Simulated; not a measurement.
**Y2COF MXene monolayer in a perpendicular field**

What dipole does a perpendicular field induce in the Y2COF MXene monolayer? A positive field points along +c.

Calculated with an electronic-structure code; plane-wave DFT, PBE-D3(BJ), built-in PAW.

This is a report of a sequence of runs, with most program output left out.

**1. Starting point**

The cell holds 5 atoms: 1 F, 2 Y, 1 C and 1 O. Cell: a = 3.478 Å, b = 3.478 Å, c = 41.184 Å, α = 90.0°, β = 90.0°, γ = 120.0°. Vacuum lies along c.

Structure file:

```cif
data_structure
_symmetry_space_group_name_H-M 'P 1'
_symmetry_Int_Tables_number 1
_cell_length_a 3.4778
_cell_length_b 3.4778
_cell_length_c 41.1837
_cell_angle_alpha 90.000
_cell_angle_beta 90.000
_cell_angle_gamma 120.000
_cell_volume 431.38
loop_
_atom_site_label
_atom_site_type_symbol
_atom_site_fract_x
_atom_site_fract_y
_atom_site_fract_z
_atom_site_occupancy
F1 F 0.33333 0.66667 0.43828 1
Y2 Y 0.66667 0.33333 0.46451 1
C3 C 0.00000 0.00000 0.49783 1
Y4 Y 0.33333 0.66667 0.53115 1
O5 O 0.66667 0.33333 0.56172 1
```

**2. Relaxation**

The starting cell is a guess, so the in-plane lattice and the atoms are relaxed first, with the slab cut off from its images along the normal.

The input, input.yaml:

```yaml
crystal:
  lattice:
    - [3.47776, 0.0, 0.0]
    - [-1.73888, 3.0118285083, 0.0]
    - [0.0, 0.0, 41.1837308305]
  atoms:
    - { symbol: F, position: [0.3333333333, 0.6666666667, 0.4382798653] }
    - { symbol: "Y", position: [0.6666666667, 0.3333333333, 0.4645082543], spin: 1.0 }
    - { symbol: C, position: [0.0, 0.0, 0.4978280001] }
    - { symbol: "Y", position: [0.3333333333, 0.6666666667, 0.5311477458], spin: 1.0 }
    - { symbol: O, position: [0.6666666667, 0.3333333333, 0.5617201347] }
  periodic: [true, true, false]
magnetization:
  spin_polarized: true
kpoints:
  mp_grid: { grid: [12, 12, 1] }
hamiltonian:
  xc: pbe
  dispersion: d3bj
scf:
  occupations: { method: fermi_dirac, width: 0.05 }
  convergence: { dr2_threshold: 1.0e-09 }
relax:
  f_tol: 0.004
  max_steps: 90
  cell: {}
output:
  write_potential: true
  write_density: true
  volumetric_format: npy
```

Run with:

```console
$ dft run input.yaml --threads 4 --pin off --max-ram 6144MiB --backend cpu --events-out ev --progress --plain --runs-dir out
```

Run time: 79 s. Hardware: 4 threads of AMD EPYC 9R14 (Zen 4), shared host; peak memory 1 GiB; 5 min of CPU time.

Relaxation path:

| step | energy less that of the first step (eV) | largest force component (eV/Å) | volume (Å³) |
| --- | --- | --- | --- |
| 1 | 0.0000 | 4.9669 | 431.38 |
| 2 | -1.0860 | 2.7456 | 434.26 |
| 3 | -1.3579 | 1.1299 | 436.00 |
| 4 | -1.4464 | 0.1386 | 443.69 |
| 5 | -1.4475 | 0.0837 | 445.85 |
| 6 | -1.4480 | 0.0395 | 445.82 |
| 7 | -1.4481 | 0.0036 | 445.84 |
| 8* | -1.4555 | 0.0038 | 445.84 |
| 9 | -1.4553 | 0.0015 | 446.44 |
| 10* | -1.4555 | 0.0015 | 446.44 |

Relaxation steps marked * repeat the geometry before them on a plane-wave basis chosen anew for their cell, so energy and pressure can jump there.

The run keeps the 6 symmetry operations that it works with, so distortions that break them were not tested.

| cell as run | before | after | change |
| --- | --- | --- | --- |
| a (Å) | 3.478 | 3.538 | +1.7 % |
| b (Å) | 3.478 | 3.538 | +1.7 % |

The atoms that moved most (Å, along periodic axes as changes of fractional coordinates times the final cell, across vacuum about the mean position):

| atom | dx | dy | dz | length |
| --- | --- | --- | --- | --- |
| Y4 | 0.000 | 0.000 | 0.368 | 0.368 |
| O5 | 0.000 | 0.000 | -0.170 | 0.170 |
| F1 | 0.000 | 0.000 | -0.121 | 0.121 |
| C3 | 0.000 | 0.000 | -0.082 | 0.082 |

The relaxed structure:

```xyz
5
Lattice="3.5380 0.0000 0.0000 -1.7690 3.0640 0.0000 0.0000 0.0000 41.1837" Properties=species:S:1:pos:R:3
F     0.0000    2.0426   17.9294
Y     1.7690    1.0213   19.1342
C     0.0000    0.0000   20.4206
Y     0.0000    2.0426   22.2431
O     1.7690    1.0213   22.9638
```

This step gave:

* energy at zero smearing: -9329.9200 eV
* total moment: 0.9996 μB
* site moments: 0.01039, 0.06107, 0.6272, 0.004702, 0.04447 μB

Site moment by atom:

| atom | site moment (μB) |
| --- | --- |
| F1 | 0.010 |
| Y2 | 0.061 |
| C3 | 0.627 |
| Y4 | 0.005 |
| O5 | 0.044 |

The lattice constant a goes from 3.478 to 3.538 Å.

**3. Atoms held, field 0**

A sawtooth potential applies the field, turning back in the middle of the vacuum. With the dipole correction the typed value is the field outside the slab. The induced dipole is small, so the SCF threshold is tight.

The cell differs from the one that the last finished run ended in (c 41.184 → 23.034 Å).

The input, input.yaml:

```yaml
crystal:
  lattice:
    - [3.5379682542, 0.0, 0.0]
    - [-1.7689841271, 3.063970386, 0.0]
    - [0.0, 0.0, 23.0344193566]
  atoms:
    - { symbol: F, position: [0.3333333333, 0.6666666667, 0.3907196383], spin: 0.01 }
    - { symbol: "Y", position: [0.6666666667, 0.3333333333, 0.443026562], spin: 0.06 }
    - { symbol: C, position: [0.0, 0.0, 0.4988705862], spin: 0.63 }
    - { symbol: "Y", position: [0.3333333333, 0.6666666667, 0.5779913029] }
    - { symbol: O, position: [0.6666666667, 0.3333333333, 0.6092803617], spin: 0.04 }
magnetization:
  spin_polarized: true
kpoints:
  mp_grid: { grid: [18, 18, 1] }
  band_path:
    path: [[0, 0, 0], [0.5, 0, 0], [0.33333333, 0.33333333, 0], [0, 0, 0]]
    npoints: 16
hamiltonian:
  xc: pbe
  dispersion: d3bj
scf:
  occupations: { method: fermi_dirac, width: 0.02585 }
  convergence: { dr2_threshold: 1.0e-10 }
efield:
  axis: 3
  dipole_correction: true
  ramp_position: 0.97
  ramp_width: 0.06
  amplitude: 0
output:
  dos: { projected: true, e_range: [-6, 5] }
  bader: true
  write_potential: true
  write_density: true
  volumetric_format: npy
  elf: true
```

Elapsed: 21 s, on 4 threads; peak memory 0.93 GiB; 83 s of CPU time.

Numbers from this step:

```yaml
energy_at_zero_smearing: -9329.9211 eV
total_moment: 1.0000 μB
site_moments: 0.01010, 0.06150, 0.6283, 0.004721, 0.04392 μB
work_function_upper_face: 5.615 eV
work_function_lower_face: 4.539 eV
dipole_along_the_normal: -0.06443 e·Å
step_between_the_vacuum_levels: 1.075 eV
```

Running mean over a fixed 2.7 Å (it still follows the layers) of the planar mean; the ramp of the sawtooth is left out. Table of electron's electrostatic potential energy less the Fermi level by z:

| z (Å) | electron's electrostatic potential energy less the Fermi level (eV) |
| --- | --- |
| 4 | 4.54 |
| 5 | 4.54 |
| 6 | 4.53 |
| 7 | 4.37 |
| 8 | 1.66 |
| 9 | -3.81 |
| 10 | -7.73 |
| 11 | -6.65 |
| 12 | -5.24 |
| 13 | -6.70 |
| 14 | -5.05 |
| 15 | 0.776 |
| 16 | 5.24 |
| 17 | 5.60 |
| 18 | 5.61 |
| 19 | 5.61 |
| 20 | 5.61 |

The density of states has structure finer than the step of the table below, so its rows give means over 0.2 eV, whole bins alone (the curve runs from -6 to 1.99 eV). Peaks (eV: height): total -5.89: 12.5, -5.59: 27.6, -5.39: 16.7, -3.05: 8.07, -1.23: 8.97, -0.71: 8.37, -0.60: 14.8; up -5.92: 7.45, -5.61: 16.2, -5.39: 9.96, -3.11: 5.50, -1.84: 5.14, -1.70: 5.66, -0.60: 14.8; down -5.89: 7.98, -5.59: 19.6, -5.37: 11.0, -3.05: 5.91, -1.23: 8.59, -0.71: 4.93, -0.51: 5.85.

The density of states by energy, zero at the Fermi level; means over each step; values in states/eV a cell:

| energy (eV) | total | up | down |
| --- | --- | --- | --- |
| -5.8 | 6.43 | 2.76 | 3.67 |
| -5.6 | 11.4 | 5.88 | 5.55 |
| -5.4 | 7.85 | 3.65 | 4.20 |
| -5.2 | 0 | 0 | 0 |
| -5.0 | 0 | 0 | 0 |
| -4.8 | 0 | 0 | 0 |
| -4.6 | 0 | 0 | 0 |
| -4.4 | 0 | 0 | 0 |
| -4.2 | 0 | 0 | 0 |
| -4.0 | 0 | 0 | 0 |
| -3.8 | 0 | 0 | 0 |
| -3.6 | 0 | 0 | 0 |
| -3.4 | 0.0992 | 0.0992 | 0 |
| -3.2 | 3.27 | 2.50 | 0.768 |
| -3.0 | 4.93 | 1.90 | 3.04 |
| -2.8 | 2.65 | 1.32 | 1.33 |
| -2.6 | 3.62 | 1.88 | 1.73 |
| -2.4 | 4.60 | 2.50 | 2.10 |
| -2.2 | 6.49 | 3.60 | 2.89 |
| -2.0 | 3.37 | 1.08 | 2.29 |
| -1.8 | 3.21 | 2.29 | 0.923 |
| -1.6 | 1.36 | 1.36 | 0 |
| -1.4 | 0.481 | 0.481 | 0 |
| -1.2 | 3.21 | 0.421 | 2.79 |
| -1.0 | 1.32 | 0.301 | 1.01 |
| -0.8 | 4.99 | 3.55 | 1.44 |
| -0.6 | 6.54 | 5.51 | 1.03 |
| -0.4 | 3.30 | 1.14 | 2.16 |
| -0.2 | 1.31 | 0.0720 | 1.24 |
| 0.0 | 1.40 | 0 | 1.40 |
| 0.2 | 1.58 | 0 | 1.58 |
| 0.4 | 1.92 | 0 | 1.92 |
| 0.6 | 0.749 | 0 | 0.749 |
| 0.8 | 0 | 0 | 0 |

Projected DOS per atom over height of the atomic layer and energy from the Fermi level. Layers: F Y C Y O from below.

Ten even steps from '_' (0.0 states/eV) to '@' (9.2 states/eV), each cell a mean:
```
__________
__________
__________
__________
____..____
__________
____::____
__..--____
____..____
__________
________..
________==
________--
______..::
________..
__________
__________
__________
__________
__________
@@________
**________
```
Columns: height of the atomic layer (Å) from 9 to 14.0 (not evenly spaced); rows upwards: energy from the Fermi level (eV) from -5.96 to 1.96.

Projected DOS per atom, spin up over height of the atomic layer and energy from the Fermi level. Layers: F Y C Y O from below.

Ten even steps from '_' (0.00 states/eV) to '@' (4.41 states/eV), each cell a mean:
```
__________
__________
__________
__________
__________
__________
____..____
__..++__..
__________
__________
____..__..
______..==
________--
________::
________..
__________
__________
__________
__________
__________
@@________
**________
```
Columns: height of the atomic layer (Å) from 9 to 14.0 (not evenly spaced); rows upwards: energy from the Fermi level (eV) from -5.96 to 1.96.

Projected DOS per atom, spin down over height of the atomic layer and energy from the Fermi level. Layers: F Y C Y O from below.

Values in states/eV, 22 rows by 5 columns, each cell a mean:
```
0.00 0.00 0.00 0.00 0.00
0.00 0.00 0.00 0.00 0.00
0.00 0.00 0.00 0.00 0.00
0.01 0.08 0.18 0.01 0.01
0.03 0.42 1.11 0.11 0.06
0.03 0.23 0.80 0.10 0.14
0.04 0.33 1.15 0.20 0.18
0.03 0.25 0.51 0.09 0.10
0.06 0.55 0.93 0.20 0.19
0.00 0.00 0.00 0.00 0.00
0.00 0.03 0.08 0.13 0.90
0.00 0.04 0.09 0.43 1.96
0.01 0.03 0.06 0.38 1.35
0.01 0.04 0.11 0.53 1.41
0.00 0.01 0.04 0.17 0.39
0.00 0.00 0.00 0.00 0.00
0.00 0.00 0.00 0.00 0.00
0.00 0.00 0.00 0.00 0.00
0.00 0.00 0.00 0.00 0.00
0.00 0.00 0.00 0.00 0.00
4.79 0.31 0.10 0.02 0.00
2.61 0.31 0.05 0.01 0.00
```
Columns: height of the atomic layer (Å) from 9 to 14.0 (not evenly spaced); rows upwards: energy from the Fermi level (eV) from -5.96 to 1.96.

Deep bands are left out, so band numbers here count from the lowest band kept and differ from the log's. The electronic bands at the labelled points (eV, zero at the Fermi level; # counts the bands kept):

| point | up #6 | up #7 | up #8 | up #9 | down #7 | down #8 | down #9 | down #10 |
| --- | --- | --- | --- | --- | --- | --- | --- | --- |
| Γ | -2.77 | -1.10 | -0.28 | -0.28 | -2.67 | -0.87 | 0.67 | 0.67 |
| halfway | -2.40 | -1.48 | -0.58 | -0.49 | -2.27 | -0.84 | -0.22 | 0.48 |
| M | -2.02 | -1.69 | -0.82 | -0.59 | -1.76 | -1.24 | -0.54 | 0.39 |
| halfway | -2.04 | -1.85 | -0.87 | -0.67 | -1.89 | -1.23 | -0.52 | 0.11 |
| K | -2.34 | -1.82 | -0.86 | -0.82 | -2.19 | -1.22 | -0.54 | -0.11 |
| halfway | -2.28 | -1.56 | -0.68 | -0.55 | -2.14 | -0.91 | -0.21 | 0.22 |
| Γ | -2.77 | -1.10 | -0.28 | -0.28 | -2.67 | -0.87 | 0.67 | 0.67 |

Spin density in the ca plane at fractional y = 0.333, with atoms of Y and O within 0.2 Å of it.

Ten even steps from '0' (-0.002 e/Å³) to '9' (0.067 e/Å³), each cell a mean:
```
00000000000111344310000000000000000000000000
00000000001331121100002221000000000000000000
00000000000012000000028992000000000000000000
00000000000231100000015651000000000000000000
00000000001221233210000110000000000000000000
00000000000001356420000000000000000000000000
00000000000001479631000000000000000000000000
00000000000001489731000000000000000000000000
00000000000001367531000000000000000000000000
```
Columns run along c (16.0 Å, from fractional 0.25 to 0.94 of the cell), rows up along a (3.5 Å). Atoms in or near the plane, at fractional coordinates: Y at (0.44, 0.67), O at (0.61, 0.67).

Valence density in the ca plane at fractional y = 0.333, with atoms of Y and O within 0.2 Å of it. It is the smooth field of the valence electrons, not physical close to the nuclei.

Values in e/Å³, 5 rows by 16 columns, each cell a mean:
```
0.0 0.0 0.0 0.0 0.0 0.0 0.3 1.6 0.5 0.1 0.3 1.3 0.1 0.0 0.0 0.0
0.0 0.0 0.0 0.0 0.0 0.0 0.7 3.5 1.1 0.1 0.8 5.1 0.4 0.0 0.0 0.0
0.0 0.0 0.0 0.0 0.0 0.0 0.3 1.8 0.5 0.1 0.3 1.5 0.2 0.0 0.0 0.0
0.0 0.0 0.0 0.0 0.0 0.0 0.2 0.2 0.3 0.2 0.3 0.2 0.0 0.0 0.0 0.0
0.0 0.0 0.0 0.0 0.0 0.0 0.2 0.2 0.3 0.2 0.3 0.2 0.0 0.0 0.0 0.0
```
Columns run along c (16.0 Å, from fractional 0.12 to 0.82 of the cell), rows up along a (3.5 Å). Atoms in or near the plane, at fractional coordinates: Y at (0.44, 0.67), O at (0.61, 0.67).

Electrostatic potential energy in the ca plane at fractional y = 0.333, with atoms of Y and O within 0.2 Å of it. With pseudopotentials it is smooth inside the atoms' cores, unlike the true potential.

Ten even steps from '0' (-45 eV) to '9' (5 eV), each cell a mean:
```
99999999987644689999888899999999999999999999
99999999985100168999984259999999999999999999
99999999874000048999961018999999999999999999
99999999874000058999972028999999999999999999
99999999986311478999987689999999999999999999
99999999998766789998888899999999999999999999
99999999999888999998767899999999999999999999
99999999999989999998767889999999999999999999
99999999998888899998777899999999999999999999
```
Columns run along c (16.0 Å, from fractional 0.25 to 0.94 of the cell; values clipped at the 3rd and 97th percentile), rows up along a (3.5 Å). Atoms in or near the plane, at fractional coordinates: Y at (0.44, 0.67), O at (0.61, 0.67).

The work function of the upper face is 5.61 eV.

**4. Atoms held, field 0.03 V/Å**

input.yaml, as its differences from that of step 3:

```diff
@@ -29,6 +29,4 @@
   ramp_width: 0.06
-  amplitude: 0
+  amplitude: 0.03
 output:
-  dos: { projected: true, e_range: [-6, 5] }
-  bader: true
   write_potential: true
@@ -36,2 +34 @@
   volumetric_format: npy
-  elf: true
```

Wall time 14 s (4 threads); peak memory 0.93 GiB; 55 s of CPU time.

The dipole is -0.0545 e·Å, 0.00993 e·Å from its value without field.

**5. Atoms held, field -0.03 V/Å**

input.yaml, as its differences from that of step 4:

```diff
@@ -29,3 +29,3 @@
   ramp_width: 0.06
-  amplitude: 0.03
+  amplitude: -0.03
 output:
```

The job ended after 14 s (4 threads; peak memory 0.94 GiB; 54 s of CPU time).

The dipole is -0.0744 e·Å, -0.00993 e·Å from its value without field.

**6. Atoms held, field 0.15 V/Å**

input.yaml, as its differences from that of step 5:

```diff
@@ -27,5 +27,5 @@
   dipole_correction: true
-  ramp_position: 0.97
-  ramp_width: 0.06
-  amplitude: -0.03
+  ramp_position: 0.9513
+  ramp_width: 0.1183
+  amplitude: 0.15
 output:
```

It took 15 s on 4 threads; peak memory 0.94 GiB; 56 s of CPU time.

The dipole is -0.0147 e·Å, 0.0497 e·Å from its value without field.

**7. Atoms held, field 0.25 V/Å**

input.yaml, as its differences from that of step 6:

```diff
@@ -29,3 +29,3 @@
   ramp_width: 0.1183
-  amplitude: 0.15
+  amplitude: 0.25
 output:
```

Elapsed: 14 s, on 4 threads; peak memory 0.92 GiB.

The dipole is 0.0184 e·Å, 0.0829 e·Å from its value without field.

**8. Single point, field -0.25 V/Å**

input.yaml, as its differences from that of step 7:

```diff
@@ -29,4 +29,6 @@
   ramp_width: 0.1183
-  amplitude: 0.25
+  amplitude: -0.25
 output:
+  dos: { projected: true, e_range: [-6, 5] }
+  bader: true
   write_potential: true
@@ -34 +36,2 @@
   volumetric_format: npy
+  elf: true
```

Elapsed: 21 s, on 4 threads; peak memory 0.93 GiB; 83 s of CPU time.

The dipole is -0.147 e·Å, -0.0827 e·Å from its value without field.

**9. Response, atoms held**

This step: plane-wave DFT, PBE-D3(BJ), built-in PAW; response to a field along the normal, atoms held.

The dipoles give the slope, and the difference of two potentials shows where the field is screened.

Numbers from this step:

```
equivalent conductor thickness p/(ε₀AE) : 5.526 Å
distance between the outer atoms        : 5.034 Å
```

Dipole of the cell against applied field:

| applied field (V/Å) | dipole of the cell (e·Å) |
| --- | --- |
| -0.250 | -0.147 |
| -0.030 | -0.0744 |
| 0.000 | -0.0644 |
| 0.030 | -0.0545 |
| 0.150 | -0.0147 |
| 0.250 | 0.0184 |

The total moment stays at 1.000 μB for applied field from -0.25 to 0.25 V/Å.

Local field over the applied field, running mean. From the potentials at -0.03 and 0.03 V/Å; running mean over 2.5 Å. Local field over applied field against z:

z (Å), local field over applied field and a bar:
```
      4.5      1.000 ##############################
      5.0      0.999 ##############################
      5.5      0.998 ##############################
      6.0      0.994 ##############################
      6.5      0.980 #############################
      7.0      0.942 ############################
      7.5      0.862 #########################
      8.0      0.750 ######################
      8.5      0.617 #################
      9.0      0.473 #############
      9.5      0.330 ########
     10.0      0.222 ####
     10.5      0.146 ##
     11.0      0.100 
     11.5      0.091 
     12.0      0.102 
     12.5      0.115 #
     13.0      0.142 ##
     13.5      0.199 ####
     14.0      0.294 #######
     14.5      0.432 ###########
     15.0      0.598 #################
     15.5      0.755 ######################
     16.0      0.881 ##########################
     16.5      0.952 ############################
     17.0      0.983 #############################
     17.5      0.994 ##############################
     18.0      0.998 ##############################
     18.5      0.999 ##############################
     19.0      1.000 ##############################
```

(Part 1 of 2 ends here.)

[Logs are printed without paths, hosts, clocks, repeated set-up lines and the standing remarks that a program may print on its own settings, such as how far it seeks lower states.]

[Hosts, paths, dates, database ids (printed as entryN), source tags and the programs' standing remarks are cut or masked in the printed files.]

[Maps of the electrostatic potential energy from the program leave out the sawtooth potential of an applied field or a dipole correction, so their vacuum need not be flat; planar profiles and work functions include it.]

[The density of states shown here was stored with 400 of the rows of the run's finer table, so its peaks can read low, often by over a quarter, or be missed, and its means over a window can be off by a tenth or more.]
